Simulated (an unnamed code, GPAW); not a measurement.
# 1T-HfS2 under arsenene, AB in an electric field, part 2 of 2

How does 1T-HfS2 under arsenene, AB screen a perpendicular field?

GPAW 26.7.0 and the unnamed code; unnamed-code plane waves; layer without images along its normal, relaxation of atoms and in-plane cell, with D3(BJ) dispersion (the session's first sound run).

So far. Step 2 (Relaxation): The relaxation lowered the energy of the cell by 0.273 eV.

**3. The slab's potential**

The work function is the vacuum plateau of the electrostatic potential less the Fermi level; a dipole layer lets the two faces have plateaus of their own.

This step: GPAW, PAW setups; slab in vacuum (GPAW 26.7.0).

The cell differs from the one that the last finished run ended in (c 39.024 → 21.371 Å).

run.py

```python
import json
import numpy as np
from ase import Atoms
from gpaw import GPAW, PW

slab = Atoms(
    ['S', 'Hf', 'S', 'As', 'As'],
    positions=[
        [1.79865, 1.03845, 7.00000],
        [-0.00000, -0.00000, 8.46153],
        [0.00000, 2.07691, 9.92979],
        [-0.00000, -0.00000, 12.98115],
        [1.79865, 1.03845, 14.37073]],
    cell=[[3.59731, 0.0, -0.0], [-1.79865, 3.11536, -0.0], [-0.0, -0.0, 21.3707]],
    pbc=[True, True, False])

slab.calc = GPAW(mode=PW(400), xc='PBE', kpts={'size': (9, 9, 1), 'gamma': True},
                 occupations={'name': 'fermi-dirac', 'width': 0.05}, nbands='140%',
                 convergence={'density': 1e-05}, maxiter=200,
                 poissonsolver={'dipolelayer': 'xy'},
                 symmetry={'tolerance': 1e-3}, txt='slab.txt')
result = {}
energy = slab.get_potential_energy()
fermi = slab.calc.get_fermi_level()
v = slab.calc.get_electrostatic_potential().mean((0, 1)) - fermi
n = slab.calc.get_pseudo_density().mean((0, 1))
L = slab.cell[2, 2]
z = np.arange(len(v)) * L / len(v)
low, high = slab.positions[:, 2].min(), slab.positions[:, 2].max()
below, above = np.interp([low - 4.8, high + 4.8], z, v)
slopes = [np.interp(x, z, np.gradient(v, z)) for x in (low - 4.8, high + 4.8)]
eps = np.array([[slab.calc.get_eigenvalues(k, s) for k in range(len(slab.calc.get_ibz_k_points()))]
                for s in range(slab.calc.get_number_of_spins())]) - fermi
top, bottom = eps[eps < 0].max(), eps[eps > 0].min()
dipole = slab.get_dipole_moment()[2]
print(f'energy {energy:.4f} eV, Fermi level {fermi:.4f} eV, dipole {dipole:.5f} e A')
print(f'potential 4.8 A off the faces, from the Fermi level: lower {below:.4f} eV, upper {above:.4f} eV')
print(f'slope of the potential there: lower {slopes[0]:.5f}, upper {slopes[1]:.5f} eV/A')
print(f'nearest levels on the mesh: {top:.4f} and {bottom:.4f} eV')
print('magnetic moment', round(slab.get_magnetic_moment(), 3))
result.update(energy=energy, fermi=fermi, dipole=dipole, below=below, above=above, slopes=slopes, edges=[top, bottom],
              z=z.tolist(), v=v.tolist(), n=n.tolist(), positions=slab.positions.tolist(),
              forces=slab.get_forces(apply_constraint=False).tolist(), moments=slab.get_magnetic_moments().tolist())
json.dump(result, open('result.json', 'w'))
```

On the command line:

```
> OMP_NUM_THREADS=1 OPENBLAS_NUM_THREADS=1 python run.py
```

Log:

```text
energy -29.6670 eV, Fermi level -0.0318 eV, dipole 0.00064 e A
potential 4.8 A off the faces, from the Fermi level: lower 5.3125 eV, upper 5.2990 eV
slope of the potential there: lower -0.00005, upper 0.00030 eV/A
nearest levels on the mesh: -0.1064 and 0.1397 eV
magnetic moment 0.0
```

This step gave:

```yaml
dipole_along_the_normal: 6.37e-4 e·Å
levels_nearest_the_fermi_level_on_the_mesh: -0.1064, 0.1397 eV from the Fermi level
upper_work_function: 5.299 eV
lower_work_function: 5.312 eV
```

The electrostatic potential energy of an electron (without an applied field's), less the Fermi level, planar mean oscillates, so the rows of the table below give means over windows of 1 Å about each position, cut where the curve ends. Its maxima inside the range that stand out by 2 % of the span (Å: eV): 7.6: -6.79, 9.3: -6.68, 11.3: 4.38, 13.7: -6.18. Its minima: 7.1: -14.5, 8.4: -18.3, 9.9: -14.6, 13.0: -13.8, 14.3: -13.8.

Electrostatic potential energy of an electron (without an applied field's), less the Fermi level, planar mean against z; means over each step:

z (Å), electrostatic potential energy of an electron (without an applied field's), less the Fermi level, planar mean (eV) and a bar from the least value:
```
        0        5.3 ##############################
        1        5.3 ##############################
        2        5.3 ##############################
        3        5.3 ##############################
        4        5.3 ##############################
        5        5.2 ##############################
        6        2.8 ##########################
        7      -10.2 ###
        8      -11.9 
        9      -11.1 #
       10       -9.8 ####
       11        3.0 ##########################
       12        1.5 #######################
       13      -10.6 ##
       14       -9.8 ####
       15       -2.9 ################
       16        4.7 #############################
       17        5.3 ##############################
       18        5.3 ##############################
       19        5.3 ##############################
       20        5.3 ##############################
       21        5.3 ##############################
```

The pseudo valence density, planar mean oscillates, so the rows of the table below give means over windows of 1.07 Å about each position, cut where the curve ends. Its maxima inside the range that stand out by 2 % of the span (Å: e/Å³): 8.5: 0.922, 12.6: 0.251, 13.7: 0.391, 14.7: 0.251. Its minima: 11.3: 0.0466, 13.0: 0.172, 14.3: 0.171.

The pseudo valence density, planar mean by z; means over each step:

| z (Å) | pseudo valence density, planar mean (e/Å³) |
| --- | --- |
| 2.67 | 4.4e-6 |
| 3.74 | 1.2e-4 |
| 4.81 | 0.00359 |
| 5.88 | 0.0927 |
| 6.95 | 0.353 |
| 8.02 | 0.634 |
| 9.09 | 0.543 |
| 10.16 | 0.318 |
| 11.23 | 0.0774 |
| 12.30 | 0.177 |
| 13.37 | 0.303 |
| 14.44 | 0.236 |
| 15.51 | 0.0922 |
| 16.58 | 0.00577 |
| 17.65 | 3.2e-4 |
| 18.72 | 1.9e-5 |

Force by atom:

| atom | x (eV/Å) | y (eV/Å) | z (eV/Å) | size |
| --- | --- | --- | --- | --- |
| S1 | 0.000 | 0.000 | -0.117 | 0.117 |
| Hf2 | 0.000 | 0.000 | -0.064 | 0.064 |
| S3 | 0.000 | 0.000 | 0.015 | 0.015 |
| As4 | 0.000 | 0.000 | 0.015 | 0.015 |
| As5 | 0.000 | 0.000 | 0.150 | 0.150 |

The potential is flat to 3.0e-4 eV/Å where it is read, so the vacuum is wide enough. The geometry is the other program's minimum (found with a dispersion term); here the largest force on a free atom is 0.15 eV/Å.

**4. In a field**

A uniform field along the normal polarises the slab; the atoms stay fixed, so this is the electronic response alone.

Changes to run.py since step 3:

```diff
@@ -4,2 +4,3 @@
 from gpaw import GPAW, PW
+from gpaw.external import ConstantElectricField
 
@@ -20,2 +21,3 @@
                  poissonsolver={'dipolelayer': 'xy'},
+                 external=ConstantElectricField(-0.2, [0, 0, 1]),
                  symmetry={'tolerance': 1e-3}, txt='slab.txt')
```

Log:

```text
energy -29.6791 eV, Fermi level -0.0556 eV, dipole -0.11265 e A
potential 4.8 A off the faces, from the Fermi level: lower 4.4370 eV, upper 6.2559 eV
slope of the potential there: lower -0.00004, upper 0.00048 eV/A
nearest levels on the mesh: -0.1516 and 0.1847 eV
magnetic moment 0.0
```

Numbers from this step:

```
dipole along the normal                                         : -0.1127 e·Å
levels nearest the Fermi level on the mesh                      : -0.1516, 0.1847 eV from the Fermi level
potential below the slab, the applied field's own ramp left out : 4.437 eV from the Fermi level
potential above the slab, the applied field's own ramp left out : 6.256 eV from the Fermi level
```

The electrostatic potential energy of an electron (without an applied field's), less the Fermi level, planar mean oscillates, so the rows of the table below give means over windows of 2.14 Å about each position, cut where the curve ends. Its maxima inside the range that stand out by 2 % of the span (Å: eV): 7.6: -7.36, 9.3: -6.92, 11.4: 4.51, 13.7: -5.62, 20.4: 6.26. Its minima: 7.1: -15.2, 8.4: -18.7, 9.9: -14.7, 13.0: -13.3, 14.3: -13.1.

Electrostatic potential energy of an electron (without an applied field's), less the Fermi level, planar mean against z; means over each step:

| z (Å) | electrostatic potential energy of an electron (without an applied field's), less the Fermi level, planar mean (eV) |
| --- | --- |
| 1.07 | 4.52 |
| 3.21 | 4.44 |
| 5.35 | 3.50 |
| 7.49 | -11.5 |
| 9.63 | -9.40 |
| 11.77 | 0.906 |
| 13.91 | -9.16 |
| 16.05 | 4.89 |
| 18.19 | 6.25 |
| 20.33 | 6.21 |

Force by atom:

| atom | x (eV/Å) | y (eV/Å) | z (eV/Å) | size |
| --- | --- | --- | --- | --- |
| S1 | 0.000 | 0.000 | -0.081 | 0.081 |
| Hf2 | 0.000 | 0.000 | -0.122 | 0.122 |
| S3 | 0.000 | 0.000 | 0.038 | 0.038 |
| As4 | 0.000 | 0.000 | 0.028 | 0.028 |
| As5 | 0.000 | 0.000 | 0.137 | 0.137 |

The dipole is now -0.113 e Å, against 6.4e-4 in the run without a field.

**5. In a field**

Changes to run.py since step 4:

```diff
@@ -21,3 +21,3 @@
                  poissonsolver={'dipolelayer': 'xy'},
-                 external=ConstantElectricField(-0.2, [0, 0, 1]),
+                 external=ConstantElectricField(-0.1, [0, 0, 1]),
                  symmetry={'tolerance': 1e-3}, txt='slab.txt')
```

Log:

```text
energy -29.6702 eV, Fermi level -0.0433 eV, dipole -0.05615 e A
potential 4.8 A off the faces, from the Fermi level: lower 4.8721 eV, upper 5.7786 eV
slope of the potential there: lower -0.00004, upper 0.00038 eV/A
nearest levels on the mesh: -0.1266 and 0.1603 eV
magnetic moment 0.0
```

Numbers from this step:

```yaml
dipole_along_the_normal: -0.05615 e·Å
levels_nearest_the_fermi_level_on_the_mesh: -0.1266, 0.1603 eV from the Fermi level
potential_below_the_slab_the_applied_field_s_own_ramp_left_out: 4.872 eV from the Fermi level
potential_above_the_slab_the_applied_field_s_own_ramp_left_out: 5.779 eV from the Fermi level
```

The electrostatic potential energy of an electron (without an applied field's), less the Fermi level, planar mean oscillates, so the rows of the table below give means over windows of 1 Å about each position, cut where the curve ends. Its maxima inside the range that stand out by 2 % of the span (Å: eV): 7.6: -7.08, 9.3: -6.80, 11.3: 4.44, 13.7: -5.90. Its minima: 7.1: -14.9, 8.4: -18.5, 9.9: -14.6, 13.0: -13.6, 14.3: -13.4.

Table of electrostatic potential energy of an electron (without an applied field's), less the Fermi level, planar mean by z; means over each step:

z (Å), electrostatic potential energy of an electron (without an applied field's), less the Fermi level, planar mean (eV) and a bar from the least value:
```
        0        5.0 #############################
        1        4.9 ############################
        2        4.9 ############################
        3        4.9 ############################
        4        4.9 ############################
        5        4.8 ############################
        6        2.4 ########################
        7      -10.5 ###
        8      -12.1 
        9      -11.2 ##
       10       -9.9 ####
       11        3.1 #########################
       12        1.7 #######################
       13      -10.3 ###
       14       -9.4 #####
       15       -2.5 ################
       16        5.1 #############################
       17        5.7 ##############################
       18        5.8 ##############################
       19        5.8 ##############################
       20        5.8 ##############################
       21        5.7 ##############################
```

Force by atom:

| atom | x (eV/Å) | y (eV/Å) | z (eV/Å) | size |
| --- | --- | --- | --- | --- |
| S1 | 0.000 | 0.000 | -0.100 | 0.100 |
| Hf2 | 0.000 | 0.000 | -0.092 | 0.092 |
| S3 | 0.000 | 0.000 | 0.026 | 0.026 |
| As4 | 0.000 | 0.000 | 0.022 | 0.022 |
| As5 | 0.000 | 0.000 | 0.143 | 0.143 |

The dipole is now -0.0561 e Å, against 6.4e-4 in the run without a field.

**6. Field on**

Changes to run.py since step 5:

```diff
@@ -21,3 +21,3 @@
                  poissonsolver={'dipolelayer': 'xy'},
-                 external=ConstantElectricField(-0.1, [0, 0, 1]),
+                 external=ConstantElectricField(-0.05, [0, 0, 1]),
                  symmetry={'tolerance': 1e-3}, txt='slab.txt')
```

Log:

```text
energy -29.6679 eV, Fermi level -0.0374 eV, dipole -0.02771 e A
potential 4.8 A off the faces, from the Fermi level: lower 5.0917 eV, upper 5.5391 eV
slope of the potential there: lower -0.00005, upper 0.00034 eV/A
nearest levels on the mesh: -0.1160 and 0.1496 eV
magnetic moment 0.0
```

The electrostatic potential energy of an electron (without an applied field's), less the Fermi level, planar mean oscillates, so the rows of the table below give means over windows of 1 Å about each position, cut where the curve ends. Its maxima inside the range that stand out by 2 % of the span (Å: eV): 7.6: -6.93, 9.3: -6.74, 11.3: 4.41, 13.7: -6.04. Its minima: 7.1: -14.7, 8.4: -18.4, 9.9: -14.6, 13.0: -13.7, 14.3: -13.6.

Electrostatic potential energy of an electron (without an applied field's), less the Fermi level, planar mean against z; means over each step:

z (Å), electrostatic potential energy of an electron (without an applied field's), less the Fermi level, planar mean (eV) and a bar from the least value:
```
        0        5.2 #############################
        1        5.1 #############################
        2        5.1 #############################
        3        5.1 #############################
        4        5.1 #############################
        5        5.0 #############################
        6        2.6 #########################
        7      -10.4 ###
        8      -12.0 
        9      -11.1 #
       10       -9.8 ####
       11        3.0 ##########################
       12        1.6 #######################
       13      -10.5 ###
       14       -9.6 ####
       15       -2.7 ################
       16        4.9 #############################
       17        5.5 ##############################
       18        5.5 ##############################
       19        5.5 ##############################
       20        5.5 ##############################
       21        5.5 ##############################
```

**7. In a field**

Changes to run.py since step 6:

```diff
@@ -21,3 +21,3 @@
                  poissonsolver={'dipolelayer': 'xy'},
-                 external=ConstantElectricField(-0.05, [0, 0, 1]),
+                 external=ConstantElectricField(0.05, [0, 0, 1]),
                  symmetry={'tolerance': 1e-3}, txt='slab.txt')
```

Log:

```text
energy -29.6675 eV, Fermi level -0.0263 eV, dipole 0.02944 e A
potential 4.8 A off the faces, from the Fermi level: lower 5.5341 eV, upper 5.0587 eV
slope of the potential there: lower -0.00006, upper 0.00027 eV/A
nearest levels on the mesh: -0.0976 and 0.1304 eV
magnetic moment 0.0
```

**8. Field on**

Changes to run.py since step 7:

```diff
@@ -21,3 +21,3 @@
                  poissonsolver={'dipolelayer': 'xy'},
-                 external=ConstantElectricField(0.05, [0, 0, 1]),
+                 external=ConstantElectricField(0.1, [0, 0, 1]),
                  symmetry={'tolerance': 1e-3}, txt='slab.txt')
```

Log:

```text
energy -29.6694 eV, Fermi level -0.0210 eV, dipole 0.05814 e A
potential 4.8 A off the faces, from the Fermi level: lower 5.7567 eV, upper 4.8179 eV
slope of the potential there: lower -0.00007, upper 0.00024 eV/A
nearest levels on the mesh: -0.0896 and 0.1219 eV
magnetic moment 0.0
```

The dipole is now 0.0581 e Å, against 6.4e-4 in the run without a field.

**9. In a field**

Changes to run.py since step 8:

```diff
@@ -21,3 +21,3 @@
                  poissonsolver={'dipolelayer': 'xy'},
-                 external=ConstantElectricField(0.1, [0, 0, 1]),
+                 external=ConstantElectricField(0.2, [0, 0, 1]),
                  symmetry={'tolerance': 1e-3}, txt='slab.txt')
```

Log:

```text
energy -29.6776 eV, Fermi level -0.0107 eV, dipole 0.11572 e A
potential 4.8 A off the faces, from the Fermi level: lower 6.2042 eV, upper 4.3358 eV
slope of the potential there: lower -0.00008, upper 0.00019 eV/A
nearest levels on the mesh: -0.0752 and 0.1058 eV
magnetic moment 0.0
```

The dipole is now 0.116 e Å, against 6.4e-4 in the run without a field.

**10. Field on**

Changes to run.py since step 9:

```diff
@@ -21,3 +21,3 @@
                  poissonsolver={'dipolelayer': 'xy'},
-                 external=ConstantElectricField(0.2, [0, 0, 1]),
+                 external=ConstantElectricField(0.3, [0, 0, 1]),
                  symmetry={'tolerance': 1e-3}, txt='slab.txt')
```

Log:

```text
energy -29.6915 eV, Fermi level -0.0009 eV, dipole 0.17375 e A
potential 4.8 A off the faces, from the Fermi level: lower 6.6563 eV, upper 3.8509 eV
slope of the potential there: lower -0.00010, upper 0.00015 eV/A
nearest levels on the mesh: -0.0649 and 0.0930 eV
magnetic moment 0.0
```

The dipole is now 0.174 e Å, against 6.4e-4 in the run without a field.

**11. The series**

The members are put on one axis.

This step: induced dipole against applied field (GPAW 26.7.0).

The dipole along the normal by field:

| field (V/Å) | dipole along the normal (e·Å) |
| --- | --- |
| -0.200 | -0.113 |
| -0.100 | -0.0561 |
| -0.050 | -0.0277 |
| 0.000 | 6.4e-4 |
| 0.050 | 0.0294 |
| 0.100 | 0.0581 |
| 0.200 | 0.116 |
| 0.300 | 0.174 |

**12. A changed run**

One more run, with changed settings.

This step: GPAW, PAW setups; slab in vacuum (GPAW 26.7.0).

Changes to run.py since step 10:

```diff
@@ -3,4 +3,3 @@
 from ase import Atoms
-from gpaw import GPAW, PW
-from gpaw.external import ConstantElectricField
+from gpaw import GPAW
 
@@ -17,7 +16,6 @@
 
-slab.calc = GPAW(mode=PW(400), xc='PBE', kpts={'size': (9, 9, 1), 'gamma': True},
+slab.calc = GPAW(mode='fd', h=0.4, xc='PBE', kpts={'size': (9, 9, 1), 'gamma': True},
                  occupations={'name': 'fermi-dirac', 'width': 0.05}, nbands='140%',
-                 convergence={'density': 1e-05}, maxiter=200,
+                 convergence={'density': 1e-05}, maxiter=50,
                  poissonsolver={'dipolelayer': 'xy'},
-                 external=ConstantElectricField(0.3, [0, 0, 1]),
                  symmetry={'tolerance': 1e-3}, txt='slab.txt')
```

Log:

```text
energy -24.2685 eV, Fermi level -5.3596 eV, dipole -0.00544 e A
potential 4.8 A off the faces, from the Fermi level: lower 5.3153 eV, upper 5.4037 eV
slope of the potential there: lower -0.00005, upper 0.00030 eV/A
nearest levels on the mesh: -0.1344 and 0.1217 eV
magnetic moment 0.0
```

The run finished. A setting was moved off its sound value on purpose, so it serves as a test and not as the result.

The fault put into the input: a grid far too coarse (mode = "fd" and h = 0.4).

Side by side:

| quantity | this run | sound run | difference |
| --- | --- | --- | --- |
| dipole along the normal (e·Å) | -0.0054416 | 6.373e-4 | -0.00608 |
| upper work function (eV) | 5.4037 | 5.2990 | 0.105 |
| lower work function (eV) | 5.3153 | 5.3125 | 0.00286 |

The two runs differ clearly in the upper work function: 5.40 eV against 5.30 eV.

**13. Outcome**

- work function, upper and lower face: 5.299 and 5.312 eV
- dipole along the normal: 6.4e-4 e Å
- induced dipole per field: 0.573 e Å per V/Å
- out-of-plane polarisability per area, α/(ε0 A): 9.25 Å

**Reading.** The field induces 0.573 e Å per V/Å, a polarisable thickness α/(ε0 A) of 9.25 Å beside 7.37 Å between the outermost nuclei. A perfect conductor would give the distance between its two image planes; a dielectric of thickness t gives t(1 - 1/ε). The induced dipole is linear in the field over this range. The layers' spacing was relaxed with a D3(BJ) dispersion term, which the later single points do not need. The two layers were forced onto one 1×1 cell, so each is strained from its own lattice constant, in some pairs by much; the numbers describe this forced stack. The small printed dipole stands for a step of -10 meV from the lower to the upper face, and the probes find -13 meV; values this small are near the numerical noise of both. The layer's cell and atoms come from the relaxation; spin-orbit coupling and temperature are left out.

[Logs are printed without paths, hosts, clocks, repeated set-up lines and the standing remarks that a program may print on its own settings, such as how far it seeks lower states.]

[Hosts, paths, dates, database ids (printed as entryN), source tags and the programs' standing remarks are cut or masked in the printed files.]
